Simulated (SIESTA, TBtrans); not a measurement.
**Green-function transport: pyrimidinedithiolate between adatoms on two Au(111) faces, 3 x 3 cell**

Aim: how much does the transmission of pyrimidinedithiolate between adatoms on two Au(111) faces, 3 x 3 cell hang on the level of theory, and what does each level cost? The current runs along the third cell vector; the first and last atoms are layers of the leads.

Main program and level: SIESTA 5.4.2 and TBtrans 5.4.2; PBE, numerical atomic orbitals (DZP), PseudoDojo norm-conserving files converted to PSML; other levels are named step by step, in the first sound run; inputs show where later runs differ.

This is a report of a sequence of runs, with most program output left out.

**1. The structure**

The cell holds 84 atoms: 74 Au, 2 S, 4 C, 2 N and 2 H. Cell: a = 8.846 Å, b = 8.846 Å, c = 30.361 Å, α = 90.0°, β = 90.0°, γ = 60.0°. Regions: left electrode layer, 27 atoms (27 Au); scattering region, 30 atoms (20 Au, 2 S, 4 C, 2 N and 2 H); right electrode layer, 27 atoms (27 Au). The structure's axis is c.

**2. The electrode**

The half-infinite leads enter through self-energies, which come from the Hamiltonian of one bulk principal layer. This run also gives the lead's Fermi level, to which the junction is matched.

ELEC.fdf

```
SystemLabel ELEC
NumberOfAtoms 27
NumberOfSpecies 5
%block ChemicalSpeciesLabel
  1 79 Au
  2 16 S
  3 6 C
  4 7 N
  5 1 H
%endblock ChemicalSpeciesLabel
LatticeConstant 1.0 Ang
%block LatticeVectors
  8.845906 0.000000 0.000000
  4.422953 7.660779 0.000000
  0.000000 0.000000 7.222652
%endblock LatticeVectors
AtomicCoordinatesFormat Ang
%block AtomicCoordinatesAndAtomicSpecies
  0.000000 0.000000 1.203775 1
  1.474318 2.553593 1.203775 1
  2.948635 5.107186 1.203775 1
  2.948635 0.000000 1.203775 1
  4.422953 2.553593 1.203775 1
  5.897271 5.107186 1.203775 1
  5.897271 0.000000 1.203775 1
  7.371588 2.553593 1.203775 1
  8.845906 5.107186 1.203775 1
  1.474318 0.851198 3.611326 1
  2.948635 3.404791 3.611326 1
  4.422953 5.958384 3.611326 1
  4.422953 0.851198 3.611326 1
  5.897271 3.404791 3.611326 1
  7.371588 5.958384 3.611326 1
  7.371588 0.851198 3.611326 1
  8.845906 3.404791 3.611326 1
  10.320223 5.958384 3.611326 1
  2.948635 1.702395 6.018877 1
  4.422953 4.255988 6.018877 1
  5.897271 6.809581 6.018877 1
  5.897271 1.702395 6.018877 1
  7.371588 4.255988 6.018877 1
  8.845906 6.809581 6.018877 1
  8.845906 1.702395 6.018877 1
  10.320223 4.255988 6.018877 1
  11.794541 6.809581 6.018877 1
%endblock AtomicCoordinatesAndAtomicSpecies
XC.Functional GGA
XC.Authors PBE
PAO.BasisSize DZP
PAO.EnergyShift 0.01 Ry
PAO.SplitNorm 0.15
Mesh.Cutoff 300 Ry
ElectronicTemperature 300 K
Spin non-polarized
MaxSCFIterations 200
SCF.MustConverge true
SCF.DM.Tolerance 0.0001
SCF.H.Tolerance 0.001 eV
SCF.Mixer.Method Pulay
SCF.Mixer.Weight 0.05
SCF.Mixer.History 10
WriteMullikenPop 1
%block kgrid.MonkhorstPack
  4 0 0 0.0
  0 4 0 0.0
  0 0 14 0.0
%endblock kgrid.MonkhorstPack
Diag.ParallelOverK true
TS.HS.Save true
TS.DE.Save true
```

The run is started by

```bash
OMP_NUM_THREADS=1 mpirun -n 4 siesta ELEC.fdf > dzp.lead.out
```

It took 3.2 min on 4 MPI ranks of Arm Neoverse V1, shared host; peak memory 1.1 GiB.

Numbers from this step:

- free energy: -108849.9761 eV
- Fermi energy: -1.566 eV
- orbitals: 513
- largest coupling past the next principal layer: 0 eV

SIESTA lists orbital radii in bohr. The longest on the lead's atoms, 6.13 bohr, is 3.24 Å, so two such orbitals overlap up to 6.49 Å; the nearest atoms of layers two apart are 9.78 Å apart. The projectors of the pseudopotentials let the Hamiltonian reach a little farther than the overlap.

A principal layer may touch only the next one. The stored Hamiltonian has no element past the next layer.

**3. Self-consistent junction, 0 V, case PBE, DZP**

This step: PBE, numerical atomic orbitals (DZP), PseudoDojo norm-conserving files converted to PSML; periodic run of the junction (SIESTA 5.4.2).

The junction runs as a periodic cell, and its Hamiltonian is saved for the transmission.

DEV.fdf

```
SystemLabel DEV
NumberOfAtoms 84
NumberOfSpecies 5
%block ChemicalSpeciesLabel
  1 79 Au
  2 16 S
  3 6 C
  4 7 N
  5 1 H
%endblock ChemicalSpeciesLabel
LatticeConstant 1.0 Ang
%block LatticeVectors
  8.845906 0.000000 0.000000
  4.422953 7.660779 0.000000
  0.000000 0.000000 30.360947
%endblock LatticeVectors
AtomicCoordinatesFormat Ang
%block AtomicCoordinatesAndAtomicSpecies
  0.000000 0.000000 1.203775 1
  1.474318 2.553593 1.203775 1
  2.948635 5.107186 1.203775 1
  2.948635 0.000000 1.203775 1
  4.422953 2.553593 1.203775 1
  5.897271 5.107186 1.203775 1
  5.897271 0.000000 1.203775 1
  7.371588 2.553593 1.203775 1
  8.845906 5.107186 1.203775 1
  1.474318 0.851198 3.611326 1
  2.948635 3.404791 3.611326 1
  4.422953 5.958384 3.611326 1
  4.422953 0.851198 3.611326 1
  5.897271 3.404791 3.611326 1
  7.371588 5.958384 3.611326 1
  7.371588 0.851198 3.611326 1
  8.845906 3.404791 3.611326 1
  10.320223 5.958384 3.611326 1
  2.948635 1.702395 6.018877 1
  4.422953 4.255988 6.018877 1
  5.897271 6.809581 6.018877 1
  5.897271 1.702395 6.018877 1
  7.371588 4.255988 6.018877 1
  8.845906 6.809581 6.018877 1
  8.845906 1.702395 6.018877 1
  10.320223 4.255988 6.018877 1
  11.794541 6.809581 6.018877 1
  4.422953 2.553593 8.185672 1
  2.747727 1.780466 9.641091 2
  2.707082 1.992483 11.393011 3
  3.735755 2.654056 11.949625 4
  1.662154 1.486521 12.065986 4
  3.686873 2.806054 13.292015 3
  1.669933 1.669347 13.405047 3
  4.526950 3.353315 13.711500 5
  0.809129 1.252481 13.921974 5
  2.671152 2.323963 14.092011 3
  2.629137 2.542703 15.842127 2
  4.422953 2.553593 17.360173 1
  1.474318 0.851198 19.526969 1
  2.948635 3.404791 19.526969 1
  4.422953 5.958384 19.526969 1
  4.422953 0.851198 19.526969 1
  5.897271 3.404791 19.526969 1
  7.371588 5.958384 19.526969 1
  7.371588 0.851198 19.526969 1
  8.845906 3.404791 19.526969 1
  10.320223 5.958384 19.526969 1
  2.948635 1.702395 21.934520 1
  4.422953 4.255988 21.934520 1
  5.897271 6.809581 21.934520 1
  5.897271 1.702395 21.934520 1
  7.371588 4.255988 21.934520 1
  8.845906 6.809581 21.934520 1
  8.845906 1.702395 21.934520 1
  10.320223 4.255988 21.934520 1
  11.794541 6.809581 21.934520 1
  0.000000 0.000000 24.342070 1
  1.474318 2.553593 24.342070 1
  2.948635 5.107186 24.342070 1
  2.948635 0.000000 24.342070 1
  4.422953 2.553593 24.342070 1
  5.897271 5.107186 24.342070 1
  5.897271 0.000000 24.342070 1
  7.371588 2.553593 24.342070 1
  8.845906 5.107186 24.342070 1
  1.474318 0.851198 26.749621 1
  2.948635 3.404791 26.749621 1
  4.422953 5.958384 26.749621 1
  4.422953 0.851198 26.749621 1
  5.897271 3.404791 26.749621 1
  7.371588 5.958384 26.749621 1
  7.371588 0.851198 26.749621 1
  8.845906 3.404791 26.749621 1
  10.320223 5.958384 26.749621 1
  2.948635 1.702395 29.157171 1
  4.422953 4.255988 29.157171 1
  5.897271 6.809581 29.157171 1
  5.897271 1.702395 29.157171 1
  7.371588 4.255988 29.157171 1
  8.845906 6.809581 29.157171 1
  8.845906 1.702395 29.157171 1
  10.320223 4.255988 29.157171 1
  11.794541 6.809581 29.157171 1
%endblock AtomicCoordinatesAndAtomicSpecies
XC.Functional GGA
XC.Authors PBE
PAO.BasisSize DZP
PAO.EnergyShift 0.01 Ry
PAO.SplitNorm 0.15
Mesh.Cutoff 300 Ry
ElectronicTemperature 300 K
Spin non-polarized
MaxSCFIterations 200
SCF.MustConverge true
SCF.DM.Tolerance 0.0001
SCF.H.Tolerance 0.001 eV
SCF.Mixer.Method Pulay
SCF.Mixer.Weight 0.05
SCF.Mixer.History 10
WriteMullikenPop 1
%block kgrid.MonkhorstPack
  4 0 0 0.0
  0 4 0 0.0
  0 0 2 0.0
%endblock kgrid.MonkhorstPack
%block TS.Elecs
  Left
  Right
%endblock TS.Elecs
%block TS.Elec.Left
  HS ELEC.TSHS
  chemical-potential Left
  semi-inf-direction -A3
  electrode-position 1
  bulk false
  Eta 0.0001 eV
  Out-of-core true
  tbt.Out-of-core false
%endblock TS.Elec.Left
%block TS.Elec.Right
  HS ELEC.TSHS
  chemical-potential Right
  semi-inf-direction +A3
  electrode-position end -1
  bulk false
  Eta 0.0001 eV
  Out-of-core true
  tbt.Out-of-core false
%endblock TS.Elec.Right
%block TS.ChemPots
  Left
  Right
%endblock TS.ChemPots
%block TS.ChemPot.Left
  mu V/2
  contour.eq
    begin
      C-Left
      T-Left
    end
%endblock TS.ChemPot.Left
%block TS.Contour.C-Left
  part circle
  from -130.0 eV + V/2 to -10 kT + V/2
  points 40
  method g-legendre
%endblock TS.Contour.C-Left
%block TS.Contour.T-Left
  part tail
  from prev to inf
  points 10
  method g-fermi
%endblock TS.Contour.T-Left
%block TS.ChemPot.Right
  mu -V/2
  contour.eq
    begin
      C-Right
      T-Right
    end
%endblock TS.ChemPot.Right
%block TS.Contour.C-Right
  part circle
  from -130.0 eV - V/2 to -10 kT - V/2
  points 40
  method g-legendre
%endblock TS.Contour.C-Right
%block TS.Contour.T-Right
  part tail
  from prev to inf
  points 10
  method g-fermi
%endblock TS.Contour.T-Right
TS.Elecs.Neglect.Principal true
TS.Contours.Eq.Pole 2.5 eV
%block TS.Contours.nEq
  neq
%endblock TS.Contours.nEq
%block TS.Contour.nEq.neq
  part line
  from -|V|/2 - 5 kT to |V|/2 + 5 kT
  delta 0.02 eV
  method mid-rule
%endblock TS.Contour.nEq.neq
SaveElectrostaticPotential true
DM.UseSaveDM true
SolutionMethod diagon
TS.HS.Save true
```

The run is started by

```bash
OMP_NUM_THREADS=1 mpirun -n 4 siesta DEV.fdf > dzp.scf0.out
```

The job ended after 45 min (4 MPI ranks; peak memory 1.7 GiB).

This step gave:

```
free energy  : -300164.4673 eV
Fermi energy : -2.753 eV
orbitals     : 1520
```

This run is periodic; the leads' self-energies come in only at the next step. The largest force on an atom between the electrode layers is 2.6 eV/Å, so this geometry lies well off its minimum at this level.

**4. Transmission at zero bias, case PBE, DZP**

This step: PBE, numerical atomic orbitals (DZP), PseudoDojo norm-conserving files converted to PSML; Hamiltonian of the periodic cell between leads' self-energies (TBtrans 5.4.2).

With the Hamiltonian fixed, the transmission follows on an energy grid along the real axis; no further self-consistency is needed.

TBT.fdf

```
TS.Voltage 0 eV
TBT.HS DEV.TSHS
%block TBT.k
  4 0 0 0.0
  0 4 0 0.0
  0 0 1 0.0
%endblock TBT.k
%block TBT.Contour.line
  from -1.02 eV to 1.02 eV
  delta 0.04 eV
  method mid-rule
%endblock TBT.Contour.line
TBT.T.Bulk true
TBT.DOS.Gf true
TBT.T.Eig 3
TBT.Elecs.Eta 0.0001 eV
%include DEV.fdf
```

The run is started by

```bash
OMP_NUM_THREADS=1 mpirun -n 4 tbtrans TBT.fdf > dzp.tbt0.out
```

Run time: 31 min. Hardware: 4 MPI ranks; peak memory 0.64 GiB.

This step gave:

* transmission at the Fermi level: 0.4053
* open channels of the lead: 7.685
* conductance: 0.4372 G₀
* thermopower: 60.70 μV/K

One spin. Transmission against energy, zero at the Fermi level:

```tsv
energy (eV)	transmission
-1.000	1.16
-0.920	0.589
-0.880	0.465
-0.800	0.397
-0.720	0.471
-0.640	0.748
-0.600	0.974
-0.560	1.06
-0.520	0.854
-0.440	0.422
-0.360	0.311
-0.320	0.332
-0.240	0.513
-0.160	0.880
-0.120	0.960
-0.040	0.601
0.000	0.405
0.040	0.275
0.120	0.144
0.160	0.110
0.240	0.0729
0.320	0.0781
0.360	0.0862
0.440	0.0383
0.520	0.0220
0.600	0.0169
0.640	0.0153
0.720	0.0130
0.800	0.0115
0.880	0.0104
0.920	0.00992
1.000	0.00924
```

At the mean Fermi level; k in fractions of b1, b2. Transmission by k:

```tsv
k1	k2	weight	t
-0.25	6.80e-18	0.125	0.4423
0	0	0.0625	0.6319
0.5	-1.36e-17	0.0625	0.3204
-0.25	0.25	0.125	0.3201
0	0.25	0.125	0.4262
0.25	0.25	0.125	0.4521
0.5	0.25	0.125	0.4177
-0.25	0.5	0.125	0.3821
0	0.5	0.0625	0.281
0.5	0.5	0.0625	0.3712
```

One spin. The open channels of the lead by energy, zero at the Fermi level:

energy (eV), open channels of the lead and a bar from the least value:
```
   -1.000       5.69 
   -0.920       5.69 
   -0.800       5.69 
   -0.720       5.69 
   -0.600       5.81 ##
   -0.520       5.81 ##
   -0.440       6.56 #############
   -0.320       7.68 ##############################
   -0.240       7.68 ##############################
   -0.160       7.68 ##############################
   -0.040       7.68 ##############################
    0.000       7.68 ##############################
    0.040       7.68 ##############################
    0.160       7.68 ##############################
    0.240       7.31 ########################
    0.320       7.31 ########################
    0.440       7.31 ########################
    0.520       7.31 ########################
    0.600       7.31 ########################
    0.720       7.31 ########################
    0.800       7.31 ########################
    0.920       7.31 ########################
    1.000       7.31 ########################
```

Table of eigenchannel transmission by energy, zero at the Fermi level:

```tsv
energy (eV)	channel 1	channel 2	channel 3
-1.000	0.961	0.200	5.2e-5
-0.920	0.392	0.197	4.7e-5
-0.800	0.261	0.136	4.1e-5
-0.720	0.371	0.100	3.7e-5
-0.600	0.888	0.0855	3.3e-5
-0.520	0.763	0.0911	3.1e-5
-0.440	0.310	0.112	2.9e-5
-0.320	0.241	0.0916	2.7e-5
-0.240	0.451	0.0622	2.7e-5
-0.160	0.833	0.0468	2.7e-5
-0.040	0.584	0.0170	2.6e-5
0.000	0.391	0.0143	2.6e-5
0.040	0.263	0.0124	2.6e-5
0.160	0.102	0.00852	2.4e-5
0.240	0.0652	0.00771	2.1e-5
0.320	0.0697	0.00835	1.9e-5
0.440	0.0348	0.00350	1.7e-5
0.520	0.0199	0.00208	1.8e-5
0.600	0.0151	0.00170	2.0e-5
0.720	0.0116	0.00141	2.1e-5
0.800	0.0102	0.00129	1.9e-5
0.920	0.00874	0.00116	1.8e-5
1.000	0.00812	0.00111	1.6e-5
```

The conductance is 0.437 G0. The largest eigenchannels at the Fermi level pass 0.39 and 0.014 (means over the transverse mesh). By hand: With G0 = 2e²/h = 77.48 µS, G = 0.437 × 77.48 µS = 33.9 µS, a resistance of 29.5 kΩ a cell. Mott's formula S = −(π²k²T/3e) d ln T/dE has the factor 7.33 µV/K × eV at 300 K; T(−0.05 eV) = 0.6588 and T(+0.05 eV) = 0.2552 give a slope of -9.48 per eV and S ≈ 69.5 µV/K, against 60.7 from the full integral.

**5. Self-consistent junction, 0 V, case basis SZP**

This step: PBE, numerical atomic orbitals (SZP), PseudoDojo norm-conserving files converted to PSML; periodic run of the junction (SIESTA 5.4.2).

Changed here: basis SZP. A smaller basis is cheaper as a rule and a larger one more complete; the conductance shows what that is worth. The electrode was run again at this level first.

Edit DEV.fdf of step 3 so:

```diff
@@ -105,3 +105,3 @@
 XC.Authors PBE
-PAO.BasisSize DZP
+PAO.BasisSize SZP
 PAO.EnergyShift 0.01 Ry
```

The run is started by

```bash
OMP_NUM_THREADS=1 mpirun -n 4 siesta DEV.fdf > szp.scf0.out
```

Run time: 16 min. Hardware: 4 MPI ranks; peak memory 1.4 GiB.

Numbers from this step:

| Property | Result |
| --- | --- |
| free energy | -300120.8824 eV |
| Fermi energy | -2.747 eV |
| orbitals | 1042 |

The largest force on an atom between the electrode layers is 3.2 eV/Å, so this geometry lies far from its minimum at this level.

**6. Transmission at zero bias, case basis SZP**

This step: PBE, numerical atomic orbitals (SZP), PseudoDojo norm-conserving files converted to PSML; Hamiltonian of the periodic cell between leads' self-energies (TBtrans 5.4.2).

TBT.fdf is that of step 4.

The run is started by

```bash
OMP_NUM_THREADS=1 mpirun -n 4 tbtrans TBT.fdf > szp.tbt0.out
```

Wall time 10 min (4 MPI ranks); peak memory 0.4 GiB.

This step gave:

- transmission at the Fermi level: 0.2631
- conductance: 0.2933 G₀
- thermopower: 65.91 μV/K

One spin. Transmission against energy, zero at the Fermi level:

energy (eV), transmission and a bar:
```
   -1.000       1.12 ##############################
   -0.920       0.84 ######################
   -0.880       0.80 #####################
   -0.800       0.89 ########################
   -0.720       1.07 #############################
   -0.640       0.82 ######################
   -0.600       0.60 ################
   -0.520       0.33 #########
   -0.440       0.25 ######
   -0.360       0.29 #######
   -0.320       0.36 #########
   -0.240       0.68 ##################
   -0.160       0.95 #########################
   -0.120       0.80 #####################
   -0.040       0.39 ##########
    0.000       0.26 #######
    0.040       0.19 #####
    0.120       0.11 ###
    0.160       0.08 ##
    0.240       0.07 ##
    0.320       0.07 ##
    0.360       0.07 ##
    0.440       0.03 #
    0.520       0.02 
    0.600       0.02 
    0.640       0.01 
    0.720       0.01 
    0.800       0.01 
    0.880       0.01 
    0.920       0.01 
    1.000       0.01
```

The conductance is 0.293 G0, 33 % under that of the case PBE, DZP. That is a thermal mean; T at the Fermi level itself gives 0.263 G0. The largest eigenchannels at the Fermi level pass 0.25 and 0.011 (means over the transverse mesh). The thermopower is positive, since T(E) falls through the Fermi level. By hand: Mott's formula S = −(π²k²T/3e) d ln T/dE has the factor 7.33 µV/K × eV at 300 K; T(−0.05 eV) = 0.4344 and T(+0.05 eV) = 0.1738 give a slope of -9.16 per eV and S ≈ 67.2 µV/K, against 65.9 from the full integral.

**7. The ladder of levels**

This step: transmission of one junction over levels of basis, functional and code, with cost (SIESTA post-processed).

The levels are set side by side. They share one geometry, unless a row names other leads, so they differ by the settings that each row names.

Times from shared hosts. Ladder, by row:

```tsv
level	program	T at E_F, sum over listed spins	conductance (G0)	r.m.s. of T(E) from the first row	core-minutes, all zero-bias steps
PBE, DZP	TBtrans	0.4053	0.4372	0	314.6
basis SZP	TBtrans	0.2631	0.2933	0.2296	107.7
```

1e-10 stands for smaller values and for energies where a level's lead has no channel. Table of transmission by energy, zero at the Fermi level:

```tsv
energy (eV)	PBE, DZP	basis SZP
-1.000	1.16	1.12
-0.960	0.839	0.942
-0.880	0.465	0.804
-0.840	0.410	0.824
-0.800	0.397	0.892
-0.720	0.471	1.07
-0.680	0.574	1.02
-0.640	0.748	0.820
-0.560	1.06	0.434
-0.520	0.854	0.329
-0.440	0.422	0.250
-0.400	0.338	0.254
-0.360	0.311	0.286
-0.280	0.398	0.484
-0.240	0.513	0.676
-0.200	0.684	0.885
-0.120	0.960	0.802
-0.080	0.831	0.575
-0.040	0.601	0.388
0.000	0.405	0.263
0.040	0.275	0.186
0.080	0.195	0.137
0.120	0.144	0.105
0.200	0.0871	0.0731
0.240	0.0729	0.0689
0.280	0.0711	0.0704
0.360	0.0862	0.0663
0.400	0.0639	0.0455
0.440	0.0383	0.0310
0.520	0.0220	0.0199
0.560	0.0190	0.0175
0.640	0.0153	0.0145
0.680	0.0141	0.0135
0.720	0.0130	0.0127
0.800	0.0115	0.0115
0.840	0.0109	0.0110
0.880	0.0104	0.0106
0.960	0.00955	0.0100
1.000	0.00924	0.00986
```

**8. Summary of results**

```json
{
  "conductance, PBE, DZP": "0.437 G₀",
  "conductance, basis SZP": "0.293 G₀"
}
```

In words: The conductance is 0.437 G0 by PBE, DZP and spans 0.293 (basis SZP) to 0.437 G0 (PBE, DZP) over the 2 levels of the ladder counted here; side tests aren't counted. So the choice matters moderately. Among rungs that give a conductance the cost spans 108 to 315 core-minutes on shared hosts, where costs within about 30 % count as alike and the number of cycles enters too; no other level comes within 10 % of the conductance by PBE, DZP. The geometry stands as built, unrelaxed; at zero bias the first case bears forces up to 2.6 eV/Å on atoms away from the electrode layers. Semilocal functionals misplace molecular levels, as a rule towards the Fermi level. The lower face lies in the electrode layer itself, so the junction's own Hamiltonian is kept there and the leads enter by their self-energies alone. The transverse mesh and the energy step were not refined, so the conductance is not shown to be converged. Spin-orbit coupling is left out. Of the session's 7 records, 1 is not shown: repeated electrode runs and relaxations, cycles of the same form as earlier ones, some side tests of settings, or summaries that rest on unsound runs.

[Logs are printed without paths, hosts, clocks, repeated set-up lines and the standing remarks that a program may print on its own settings, such as how far it seeks lower states.]

[Hosts, paths, dates, database ids (printed as entryN), source tags and the programs' standing remarks are cut or masked in the printed files.]
